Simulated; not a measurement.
# Thickness series of a Ir/BeO/Os junction, part 3 of 6

How fast does the current through Ir/BeO/Os fall with each added layer? The lower electrode is Ir fcc(111), the upper one Os hcp(0001); the barrier is BeO zinc blende(111) (whole bilayers). In the first transport cell, after relaxation, the nearest pair of electrode and barrier is Ir–O at 2.16 Å, along the normal, at the lower face and Os–Be at 2.64 Å, along the normal, at the upper one. All share a net of side 2.719 Å, which strains the lower electrode by -0.6 %, the upper one by -1.1 % and the barrier by +0.7 %, against typed lattice constants near PBE's. The first steps treat the bulk electrodes alone.

PBE DFT, plane waves, PAW files (the session's first sound run).

So far. Step 4 (Relaxation): The largest force component on a free atom ends at 0.019 eV/Å. The work functions of the outer faces are 5.54 and 5.38 eV.

## (5) Transmission over a wide range of energy

This step: PBE DFT, plane waves, PAW files; ballistic transmission by layer matching between semi-infinite leads.

System of this step: Ir/BeO/Os. The cell holds 27 atoms: 8 Ir, 4 O, 4 Be and 11 Os. Cell: a = 2.719 Å, b = 2.719 Å, c = 63.431 Å, α = 90.0°, β = 90.0°, γ = 120.0°. Regions: left electrode, 8 atoms (8 Ir); barrier, 8 atoms (4 O and 4 Be); right electrode, 11 atoms (11 Os). Vacuum lies along c.

The relaxed core is set between ideal electrode layers (this cell holds 8 atomic planes between the electrodes; where that differs from the relaxed slab, whole periods were copied in or cut out without a new relaxation), which the solver continues as semi-infinite leads. A wide energy window on a coarse mesh (18×18) shows where the Fermi level lies against the barrier's bands; the projected density of states shows how far the metals' states reach in.

Input file input.yaml:

```yaml
crystal:
  lattice:
    - [2.719, 0.0, 0.0]
    - [-1.3595, 2.3547230729, 0.0]
    - [0.0, 0.0, 63.4311291353]
  atoms:
    - { symbol: Ir, position: [0.66666667, 0.33333333, 0.1103559103] }
    - { symbol: Ir, position: [0.0, 0.0, 0.1457285494] }
    - { symbol: Ir, position: [0.33333333, 0.66666667, 0.1811011884] }
    - { symbol: Ir, position: [0.66666667, 0.33333333, 0.2164738274] }
    - { symbol: Ir, position: [0.0, 0.0, 0.2518464665] }
    - { symbol: Ir, position: [0.33333333, 0.66666667, 0.2872191055] }
    - { symbol: Ir, position: [0.66666667, 0.33333333, 0.3225917445] }
    - { symbol: Ir, position: [0.0, 0.0, 0.3570138412] }
    - { symbol: O, position: [0.0, 0.0, 0.3911080945] }
    - { symbol: Be, position: [0.33333333, 0.66666667, 0.398672801] }
    - { symbol: O, position: [0.33333333, 0.66666667, 0.425303445] }
    - { symbol: Be, position: [0.66666667, 0.33333333, 0.433640816] }
    - { symbol: O, position: [0.66666667, 0.33333333, 0.4600931204] }
    - { symbol: Be, position: [0.0, 0.0, 0.4684246678] }
    - { symbol: O, position: [0.0, 0.0, 0.494931182] }
    - { symbol: Be, position: [0.33333333, 0.66666667, 0.5033284275] }
    - { symbol: Os, position: [0.33333333, 0.66666667, 0.5449520697] }
    - { symbol: Os, position: [0.0, 0.0, 0.5789827] }
    - { symbol: Os, position: [0.33333333, 0.66666667, 0.6135006322] }
    - { symbol: Os, position: [0.0, 0.0, 0.6480185644] }
    - { symbol: Os, position: [0.33333333, 0.66666667, 0.6825364966] }
    - { symbol: Os, position: [0.0, 0.0, 0.7170544288] }
    - { symbol: Os, position: [0.33333333, 0.66666667, 0.7515723609] }
    - { symbol: Os, position: [0.0, 0.0, 0.7860902931] }
    - { symbol: Os, position: [0.33333333, 0.66666667, 0.8206082253] }
    - { symbol: Os, position: [0.0, 0.0, 0.8551261575] }
    - { symbol: Os, position: [0.33333333, 0.66666667, 0.8896440897] }
kpoints:
  mp_grid: { grid: [12, 12, 1] }
scf:
  occupations: { method: fermi_dirac, width: 0.1 }
  max_iter: 150
hamiltonian:
  xc: pbe
output:
  transmission:
    kmesh: [18, 18]
    e_range: [-2, 3]
    de: 0.1
    leads: [[3, 4], [21, 23]]
  dos: { projected: true, e_range: [-6, 5], de: 0.05 }
  write_potential: true
  write_density: true
  volumetric_format: npy
  elf: true
```

Launch:

```bash
dft run input.yaml --threads 4 --pin off --max-ram 10240MiB --backend cpu --events-out ev --progress --plain --runs-dir out
```

Numbers of over 12 decimals in the logs are rounded to 6 here.

What it wrote:

```text
[...]
Crystal: 27 atoms, lattice volume = 406.117 Å³
Basis set: ecut = 420 eV, 8017 PW (Γ)
Bands: 207, of which v1, the nominal top of the filled ones, is band 172 counted from 1 (171 counted from 0)
Symmetry: 6 space group operations
[...]
k-points: 19 of 144 (time reversal used)
[...]
SCF iter   1: F=—  HF=-223361.304024 eV  |F-HF|=—  |Δ(HF+E_count)|=         —  Δρ=2.32e-2  dr2=4.56e2  ethr=1.77e-3  ⟨swp⟩=7.0  Hψ=16391  notcnv=0  defer=80
[...]
SCF iter  11: F=-223360.640881 eV  HF=-223360.640881 eV  |F-HF|=2.67e-8  |Δ(HF+E_count)|=   2.07e-9  Δρ=1.48e-6  dr2=3.29e-8  ethr=2.91e-11  ⟨swp⟩=10.6  Hψ=10822  notcnv=0
SCF 1 converged in 11 iterations: F = -223360.640881 eV  dr2 = 3.29e-8
[...]
transmission: 226 of 2257 steps passed
transmission: 452 of 2257 steps passed
[...]
transmission: 2257 of 2257 steps passed
WARN: The output density's exchange-correlation potential varies sharply where the density is thin. Do not read a vacuum level from v_tot or v_xc, or from such a field of the output density. On a cell that repeats whose density bears no net charge and no dipole along the vacuum's axis use v_es (v_loc + v_h of the components); under efield.dipole_correction with no amplitude use v_es + v_field, which holds any externa [...]
SCF converged after 11 iterations
Free energy (F): -223360.640881 eV
[...]
Internal energy: -223360.125840 eV  (E = F + TS)
E sigma→0 (E₀):  -223360.383360 eV
Entropy (-TS):   -0.515041 eV (-19.076 meV/atom)
Fermi energy:    17.155941 eV
[...]
--- Band table (eV; the first three rows and the last of 19) ---
  k-point 0: bands = [... 168 lower, 15.9189, 15.9741, 15.9741, 16.0145, 16.0145, 16.0983, 16.2312, 16.2312, ... 31 higher]
  k-point 1: bands = [... 168 lower, 15.7385, 15.7741, 15.7933, 15.8493, 15.9718, 16.0326, 16.1112, 16.1172, ... 31 higher]
  k-point 2: bands = [... 168 lower, 15.4567, 15.5196, 15.5980, 15.7199, 15.7994, 15.8905, 15.8962, 16.0846, ... 31 higher]
  k-point 18: bands = [... 168 lower, 17.3959, 17.4244, 17.5239, 17.6763, 17.6905, 17.6948, 18.0353, 18.0760, ... 31 higher]
--- Transmission ---
  basis      : 55 plane waves across, 61 finite elements along
  points     : 37, standing for a mesh of 18 x 18
  energies   : 51 from -2.000000 to 3.000000 eV about the Fermi level, 0.100000 eV apart; the leads are filled to 0.000000 eV, and channels, transmission and decay are at 0.000000 eV
  crystal 0  : Ir1, at the sites [3, 4], period 2.2437 Å, over 15.71 Å; its Hamiltonian steps by up to 9.6 meV
    offset         : up to 0.0000 Å between an atom of the period and one for which it stands
    channels       : 1.524691e0 a spin
    conductance    : none, the energies end too early or step too widely for 300 K: set another output.transmission.e_range or a lower de, or, where they end at an eighth of basis.ecutwfc, a higher one
    slowest decay  : 0.0518 /Å at (0.3333, 0.3333)
  crystal 1  : Os2, at the sites [21, 23], period 4.3790 Å, over 21.90 Å; its Hamiltonian steps by up to 20.0 meV
[...]
channels       : 1.132716e0 a spin
[...]
slowest decay  : 0.0539 /Å at (0.1667, 0.1667)
  junction   : crystal 0 to crystal 1, 14.16 to 43.69 Å
    transmission   : 5.735526e-5 a spin
[...]
```

The job ended after 2.7 min (4 threads of Intel Xeon Platinum 8259CL at 2.50GHz (Skylake/Cascade Lake), shared host; peak memory 3 GiB).

Numbers from this step:

```
free energy                                         : -223360.6409 eV
Fermi energy                                        : 17.16 eV
level to which the leads are filled                 : 0 eV from the Fermi level
transmission at the Fermi level (a spin, zone mean) : 5.74e-5
channels of the lower lead                          : 1.525
channels of the upper lead                          : 1.133
potential step in the lower lead                    : 9.6 meV
potential step in the upper lead                    : 20 meV
```

One spin. Table of transmission, zone mean by energy, zero at the Fermi level:

energy (eV), transmission, zone mean and a bar:
```
    -2.00    0.00066 ##############################
    -1.90    0.00051 #######################
    -1.70    0.00030 #############
    -1.60    0.00024 ##########
    -1.50    0.00024 ##########
    -1.30    0.00009 ####
    -1.20    0.00010 ####
    -1.10    0.00008 ###
    -0.90    0.00006 ##
    -0.80    0.00005 ##
    -0.60    0.00017 #######
    -0.50    0.00005 #
    -0.40    0.00004 #
    -0.20    0.00004 #
    -0.10    0.00004 #
     0.00    0.00006 ##
     0.20    0.00004 #
     0.30    0.00004 #
     0.40    0.00004 #
     0.50    0.00006 ##
     0.60    0.00004 #
     0.70    0.00003 #
     0.80    0.00003 
     1.00    0.00003 
     1.10    0.00005 ##
     1.20    0.00004 #
     1.40    0.00003 #
     1.50    0.00002 
     1.60    0.00002 
     1.80    0.00002 
     1.90    0.00003 
     2.10    0.00003 
     2.20    0.00003 
     2.30    0.00003 
     2.50    0.00003 
     2.60    0.00004 #
     2.70    0.00003 #
     2.90    0.00005 #
     3.00    0.00015 ######
```

One spin. The open channels, zone mean by energy, zero at the Fermi level:

| energy (eV) | lower lead | upper lead |
| --- | --- | --- |
| -2.00 | 1.66 | 1.70 |
| -1.80 | 1.72 | 1.49 |
| -1.50 | 1.64 | 1.43 |
| -1.30 | 1.72 | 1.40 |
| -1.00 | 1.5 | 1.36 |
| -0.80 | 1.50 | 1.34 |
| -0.60 | 1.58 | 1.30 |
| -0.30 | 1.47 | 1.25 |
| -0.10 | 1.38 | 1.21 |
| 0.00 | 1.52 | 1.13 |
| 0.10 | 1.62 | 1.19 |
| 0.40 | 1.71 | 1.13 |
| 0.60 | 1.91 | 1.34 |
| 0.90 | 1.69 | 1.30 |
| 1.10 | 1.12 | 1.73 |
| 1.30 | 1.05 | 1.89 |
| 1.60 | 0.694 | 2.03 |
| 1.80 | 0.778 | 2.03 |
| 2.00 | 0.778 | 1.82 |
| 2.30 | 0.741 | 1.74 |
| 2.50 | 0.741 | 1.46 |
| 2.80 | 0.796 | 0.630 |
| 3.00 | 0.833 | 0.815 |

Transmission over k1 and k2. At 0.0000 eV from the Fermi level.

Ten even steps from '_' (0.00 × 1e-4) to '@' (3.08 × 1e-4):
```
--++__##______##__++--______@@______
______..________..__________________
==##..______________..##==__________
________....____....________@@____@@
________..::--::--::..______________
==________--==++++==--________==____
__##______::++++==++++::______##____
--__..__..--++==....==++--..__..__--
++++____..::==++..__..++==::..____++
----__..__..--++==....==++--..__..__
______##______::++++==++++::______##
==____==________--==++++==--________
________________..::--::--::..______
__@@____@@________....____....______
==__________==##..______________..##
____________________..________..____
--______@@______--++__##______##__++
++--__==____==__--++--__==____==__--
```
Columns: k1 (b1) from -0.5 to 0.444; rows upwards: k2 (b2) from -0.5 to 0.444.

Open channels of the lower lead over k1 and k2. At 0.0000 eV from the Fermi level.

Values, 12 rows by 16 columns, each cell a mean:
```
1.67 1.52 1.33 1.70 1.15 1.00 1.78 1.41 1.67 1.52 1.00 1.15 1.15 1.00 1.26 1.04
1.07 1.67 1.78 2.00 1.44 1.00 1.26 1.93 1.67 1.67 1.44 1.15 1.15 0.56 1.11 1.04
1.00 1.15 1.67 1.81 2.00 2.00 2.00 2.00 2.00 1.93 1.44 1.00 1.00 1.00 1.26 1.04
1.00 1.00 1.00 1.44 2.00 2.00 2.00 2.00 2.00 1.93 1.44 1.00 1.00 1.00 1.26 1.04
1.37 1.74 1.78 1.63 2.00 2.00 2.00 2.00 2.00 2.00 2.00 1.70 1.70 2.00 1.22 1.30
1.96 1.59 1.56 2.00 2.00 2.00 2.00 2.00 2.00 2.00 2.00 2.00 2.00 2.00 1.22 1.89
1.67 1.52 1.33 2.00 1.81 1.89 2.00 2.00 2.00 2.00 2.00 2.00 2.00 1.78 1.93 1.41
1.00 1.00 1.11 1.33 1.15 1.22 1.85 2.00 2.00 2.00 2.00 2.00 2.00 1.33 1.26 1.33
1.00 1.15 1.44 1.00 1.00 1.00 1.26 1.93 2.00 2.00 2.00 2.00 2.00 1.56 1.33 1.04
1.00 1.00 0.78 0.63 1.00 1.00 1.78 2.00 2.00 1.85 1.33 1.33 1.70 2.00 2.00 1.70
1.30 1.15 1.44 1.00 1.37 1.22 1.00 1.30 1.37 1.74 1.67 1.00 1.37 1.89 1.22 1.30
1.96 1.52 1.00 1.00 1.00 1.00 1.00 1.89 1.96 1.59 1.22 1.00 1.00 1.22 1.07 1.89
```
Columns: k1 (b1) from -0.5 to 0.444; rows upwards: k2 (b2) from -0.5 to 0.444.

Open channels of the upper lead over k1 and k2. At 0.0000 eV from the Fermi level.

Ten even steps from '_' (0.00) to '@' (3.00):
```
--@@----______----@@----------------
--------________--------------------
--------__________------------------
--______@@********@@______----------
--______**************______--------
--______****************______------
----____******************____------
------__********************__------
@@@@----@@******************@@----@@
--------__********************__----
--------____******************____--
--------______****************______
----------______**************______
------------______@@********@@______
--------------------__________------
----------------------________------
------------------@@----______----@@
@@----------------@@----------------
```
Columns: k1 (b1) from -0.5 to 0.444; rows upwards: k2 (b2) from -0.5 to 0.444.

Projected DOS an atom over height of the atomic layer and energy from the Fermi level. Layers: Ir Ir Ir Ir Ir Ir Ir Ir O Be O Be O Be O Be Os Os Os Os Os Os Os Os Os Os Os; projections on atoms miss part of the total, and the computed bands can run out at the top of the range; a column is the mean of 2 neighbouring layers, the last of those left over.

Ten even steps from '_' (0.00 states/eV) to '@' (1.99 states/eV), each cell a mean:
```
________________..__________
________________............
________________............
........________............
........________::::::::::::
........________++********--
........________++********++
--====++________========++**
**####**________----------++
**====++________==::::----++
++======________==--::----++
**======________==--------++
++++++++________++--------**
++****==________++++++++==**
++======________%%**####**@@
##====**________##********%%
##%%%%%%....____++##******++
##%%%%**::--::..--====++==--
++****++::====::++==========
++**++++----==--++++++++++++
========--------====++++==--
========::::::--====----==--
```
Columns: height of the atomic layer (Å) from 8.12 to 56.4 (not evenly spaced); rows upwards: energy from the Fermi level (eV) from -6 to 5.

Electrostatic potential energy in the ca plane at fractional y = 0.667, with atoms of Ir and Be and O and Os within 0.2 Å of it. With pseudopotentials it is smooth inside the atoms' cores, unlike the true potential.

Ten even steps from '0' (-36 eV) to '9' (19 eV), each cell a mean:
```
43589988899853578853579998999999889998889998
53589988899853478853589999999999889998889999
66789864689875689876789999889998899999899999
88898510158988899988899997568964799999999997
99998300028999999999999984126720389999999985
99998300028999999999999984126720389999999985
88898500058998899998899997458853699999999997
76789854589976789876789998889998899999999998
```
Columns run along c (16.0 Å, from fractional 0.25 to 0.50 of the cell; values clipped at the 3rd and 97th percentile), rows up along a (2.7 Å). Atoms in or near the plane, at fractional coordinates: Ir at (0.29, 0.33), Be at (0.40, 0.33), O at (0.43, 0.33).

ELF in the ca plane at fractional y = 0.667, with atoms of Ir and Be and O and Os within 0.2 Å of it. It is the smooth field of the valence electrons, not physical close to the nuclei.

Ten even steps from '0' (0.00) to '9' (0.83), each cell a mean:
```
33333333454344445422588620123213699831588731
33333333455344445422588620123213699831588731
33444333344333334321378512578621467521467631
34677533333322233321134116999940123210134213
35767633333212234321000029967950000000000004
35767633333212234321000029966951000000010004
34777533333322333321133116999940022100133213
33455333333333334321367512688721367511367622
```
Columns run along c (16.0 Å, from fractional 0.27 to 0.52 of the cell), rows up along a (2.7 Å). Atoms in or near the plane, at fractional coordinates: Ir at (0.29, 0.33), Be at (0.40, 0.33), O at (0.43, 0.33), Be at (0.50, 0.33).

Valence density in the ca plane at fractional y = 0.667, with atoms of Ir and Be and O and Os within 0.2 Å of it. It is the smooth field of the valence electrons, not physical close to the nuclei.

Ten steps, logarithmic in the rise over the least value, from '0' (0.1 e/Å³) to '9' (8.8 e/Å³), each cell a mean:
```
66543334333456643456642244421112211245421244
66543334333456643456642234421112211245421244
55433456543345543345532234321234321234321233
34333588863334332234321122222467631112110122
23334799974333221223221011113689741000000011
23334799974333221223221011113689841000000011
34333689863333322234321122222467631011100122
55433456543345433345532233321244421133321133
```
Columns run along c (16.0 Å, from fractional 0.25 to 0.50 of the cell), rows up along a (2.7 Å). Atoms in or near the plane, at fractional coordinates: Ir at (0.29, 0.33), Be at (0.40, 0.33), O at (0.43, 0.33).

At the Fermi level the transmission is 5.7e-5, as a zone mean for one spin on this coarse mesh. At the Fermi level the layers of this cell's barrier hold from 1.6e-4 to 0.071 states an eV and atom. In the worse lead the potential repeats within 20 meV, which the program lets pass.

(Continued in part 4 of 6.)

[Logs are printed without paths, hosts, clocks, repeated set-up lines and the standing remarks that a program may print on its own settings, such as how far it seeks lower states.]

[Hosts, paths, dates, database ids (printed as entryN), source tags and the programs' standing remarks are cut or masked in the printed files.]
